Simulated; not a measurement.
# In3As (model cell, started as BiF3 type): phonon inputs changed

Which inputs matter for the phonons of In3As (model cell, started as BiF3 type), and which break the run?

Method: DFT PBEsol, scalar-relativistic, plane waves, PAW.

This is a report of a sequence of runs, with most program output left out.

The structure was built from a prototype and need not be the compound's stable phase.

### Step 1. The structure

Symmetry: Fm-3m, No. 225, cubic system. The conventional cell has a = 7.284 Å, b = 7.284 Å, c = 7.284 Å, α = 90.00°, β = 90.00°, γ = 90.00°. As has 8 In at 3.15 Å nearest. In has 4 As at 3.15 Å and 4 In at 3.15 Å nearest. Nearest to In lie 8 In at 3.15 Å. Farther neighbours are not listed.

### Step 2. Zone-centre response

The cell comes from relaxations at this level that are not shown. The zone centre comes first: it holds the modes that light can see, as far as symmetry allows. No field response is asked, since the mesh shows no gap.

Input file input.yaml:

```yaml
crystal:
  lattice:
    - [0.0, 3.6418882994, 3.6418882994]
    - [3.6418882994, 0.0, 3.6418882994]
    - [3.6418882994, 3.6418882994, 0.0]
  atoms:
    - { symbol: As, position: [0.0, 0.0, 0.0] }
    - { symbol: In, position: [0.25, 0.25, 0.25] }
    - { symbol: In, position: [0.75, 0.75, 0.75] }
    - { symbol: In, position: [0.5, 0.5, 0.5] }
kpoints:
  mp_grid: { grid: [10, 10, 10] }
hamiltonian:
  xc: pbesol
scf:
  occupations: { method: methfessel_paxton, width: 0.15 }
output:
  eigenvalues: true
phonons:
  method: dfpt
```

Launch:

```bash
> dft run input.yaml --threads 4 --pin off --max-ram 7168MiB --backend cpu --events-out ev --progress --plain --runs-dir out
```

Elapsed: 75 s, on 4 threads of Arm Neoverse N1, shared host; peak memory 1.4 GiB.

Numbers from this step:

```yaml
volume_per_atom: 24.15 Å³
gap_on_the_k_mesh: 0 eV
sum_rule_residual_before_enforcement: 2.63e-5 eV/Å²
point_group: m-3m
highest_optical_mode_at_the_zone_centre_no_lo_to_term: 96.81 cm⁻¹
lowest_optical_zone_centre_mode: 67.01 cm⁻¹
```

Patterns of degenerate modes are one choice out of their space. The modes at Γ (shares of kinetic energy by element, %):

```tsv
mode	frequency (cm⁻¹)	symmetry	As %	In %
1	0.0	acoustic	18	82
2	0.0	acoustic	18	82
3	0.0	acoustic	18	82
4	67.0	T1u	74	26
5	67.0	T1u	74	26
6	67.0	T1u	74	26
7	80.8	T2g	0	100
8	80.8	T2g	0	100
9	80.8	T2g	0	100
10	96.8	T1u	8	92
11	96.8	T1u	8	92
12	96.8	T1u	8	92
```

Displacements in mode 6 (67.0 cm⁻¹), the largest set to 1:
```
As1  0.00  0.25  1.00
In2  0.00 -0.02 -0.10
In3  0.00 -0.02 -0.10
In4  0.00 -0.11 -0.46
```

Displacements in mode 11 (96.8 cm⁻¹), the largest set to 1:
```
As1  0.00 -0.07  0.51
In2  0.00  0.09 -0.67
In3  0.00  0.09 -0.67
In4  0.00 -0.14  1.00
```

Before it was imposed, the acoustic sum rule was missed by 2.6e-5 eV/Å². Small misses are needed for a sound result but don't prove that mesh and cutoff are converged. The lowest optical mode is real, 67.0 cm⁻¹.

### Step 3. The dispersion

Stability and thermal properties need the whole zone. Linear response on a 2×2×2 q mesh gives force constants as far as a supercell of that size would.

Edit input.yaml of step 2 so:

```diff
@@ -20 +20,8 @@
   method: dfpt
+  qmesh: [2, 2, 2]
+  temperatures: { t_max: 1000, t_step: 50 }
+  qpath:
+    path:
+      - [[0.0, 0.0, 0.0], [0.5, 0.0, 0.5], [0.625, 0.25, 0.625]]
+      - [[0.375, 0.375, 0.75], [0.0, 0.0, 0.0], [0.5, 0.5, 0.5], [0.5, 0.25, 0.75], [0.5, 0.0, 0.5]]
+    npoints: 10
```

Wall time 6.5 min (4 threads); peak memory 2.4 GiB.

This step gave:

- sum-rule residual before enforcement: 3.61e-5 eV/Å²
- lowest frequency on the path: -85.96 cm⁻¹
- highest frequency on the path or at a solved wavevector: 115.6 cm⁻¹
- lowest mode on the q mesh (acoustic modes at Γ apart): -85.96 cm⁻¹

Frequencies (cm⁻¹) solved at each irreducible wavevector; negative means imaginary. Frequencies by wavevector, by row:

```tsv
q in reciprocal lattice units	star	mode 1	mode 2	mode 3	mode 4	mode 10	mode 11	mode 12
0 0 0	1	0	0	0	67	96.8	96.8	96.8
0 0 -0.5	4	-86	-23.3	-23.3	16.5	92.6	98.4	98.4
0 -0.5 -0.5	3	-83.8	-47.5	-47.5	7.8	80.5	115.6	115.6
```

Symmetry leaves 3 wavevectors to solve. The lowest mode among them, the acoustic zeros apart, lies at q = (0, 0, -0.5) and is imaginary, 86.0i cm⁻¹, so the energy falls along it.

### Step 4. Test: a path without a q mesh

The change under test: a path without a q mesh. Against the base run the input also has a cap on SCF iterations.

input.yaml, the sections that differ from step 3:

```yaml
scf:
  occupations: { method: methfessel_paxton, width: 0.15 }
  max_iter: 100
phonons:
  method: dfpt
  qpath: { path: [[0, 0, 0], [0.5, 0, 0]], npoints: 10 }
# crystal, kpoints, hamiltonian, output: as in step 3
```

Wall time 0.02 s (4 threads); peak memory 0.14 GiB.

The program refused the input before any cycle.

The program's message: “Error: invalid value for `phonons.qpath`: set with method: dfpt but no qmesh — the dispersion is interpolated from the force constants that qmesh's solves give; without qmesh the run has at most the z …”

The fault put into the input: a path without a q mesh.

### Step 5. Test: symmetry off

The change under test: symmetry off. The result should not change, only the cost. Against the base run the input also has no q mesh.

Edit input.yaml of step 4 so:

```diff
@@ -10,2 +10,3 @@
     - { symbol: In, position: [0.5, 0.5, 0.5] }
+  symmetry: { detect: false }
 kpoints:
@@ -16,3 +17,2 @@
   occupations: { method: methfessel_paxton, width: 0.15 }
-  max_iter: 100
 output:
@@ -21,2 +21 @@
   method: dfpt
-  qpath: { path: [[0, 0, 0], [0.5, 0, 0]], npoints: 10 }
```

Elapsed: 4.1 min, on 4 threads; peak memory 4.7 GiB.

The run was cut off at the time limit after its SCF cycle had converged; no result of it is taken.

The program's message: “Warning: RAYON”

### Step 6. Test: Gaussian smearing 0.01 eV

The change under test: Gaussian smearing 0.01 eV. Smearing changes how the states near the Fermi level or the gap screen a displacement.

Edit input.yaml of step 5 so:

```diff
@@ -10,3 +10,2 @@
     - { symbol: In, position: [0.5, 0.5, 0.5] }
-  symmetry: { detect: false }
 kpoints:
@@ -16,3 +15,3 @@
 scf:
-  occupations: { method: methfessel_paxton, width: 0.15 }
+  occupations: { method: gaussian, width: 0.01 }
 output:
@@ -21 +20,8 @@
   method: dfpt
+  qmesh: [2, 2, 2]
+  temperatures: { t_max: 1000, t_step: 50 }
+  qpath:
+    path:
+      - [[0.0, 0.0, 0.0], [0.5, 0.0, 0.5], [0.625, 0.25, 0.625]]
+      - [[0.375, 0.375, 0.75], [0.0, 0.0, 0.0], [0.5, 0.5, 0.5], [0.5, 0.25, 0.75], [0.5, 0.0, 0.5]]
+    npoints: 10
```

Run time: 3.1 min. Hardware: 4 threads; peak memory 2.4 GiB.

The run was cut off at the time limit after its SCF cycle had converged; no result of it is taken.

The program's message: “Warning: rende”

### Step 7. Outcome

```
highest optical mode at the zone centre (no LO-TO term), base : 96.8 cm⁻¹
lowest optical zone-centre mode, base                         : 67.0 cm⁻¹
```

In words: With a path without a q mesh the run was refused at the start: a path without a q mesh. With symmetry off the run was stopped at its time limit after 245 s, which says nothing on the setting. With Gaussian smearing 0.01 eV the run was stopped at its time limit after 185 s, which says nothing on the setting. The base run itself has imaginary modes: it ran to its end, but the structure is not a minimum. With no gap, or one that is small against the smearing, the frequencies hang on the k mesh and the smearing, most of all near Kohn anomalies. The starting cell was built on a prototype and not taken from a measurement, so the phase need not exist. These are harmonic frequencies at zero temperature: anharmonic shifts, linewidths and thermal expansion are left out.

[Logs are printed without paths, hosts, clocks, repeated set-up lines and the standing remarks that a program may print on its own settings, such as how far it seeks lower states.]

[Hosts, paths, dates, database ids (printed as entryN), source tags and the programs' standing remarks are cut or masked in the printed files.]
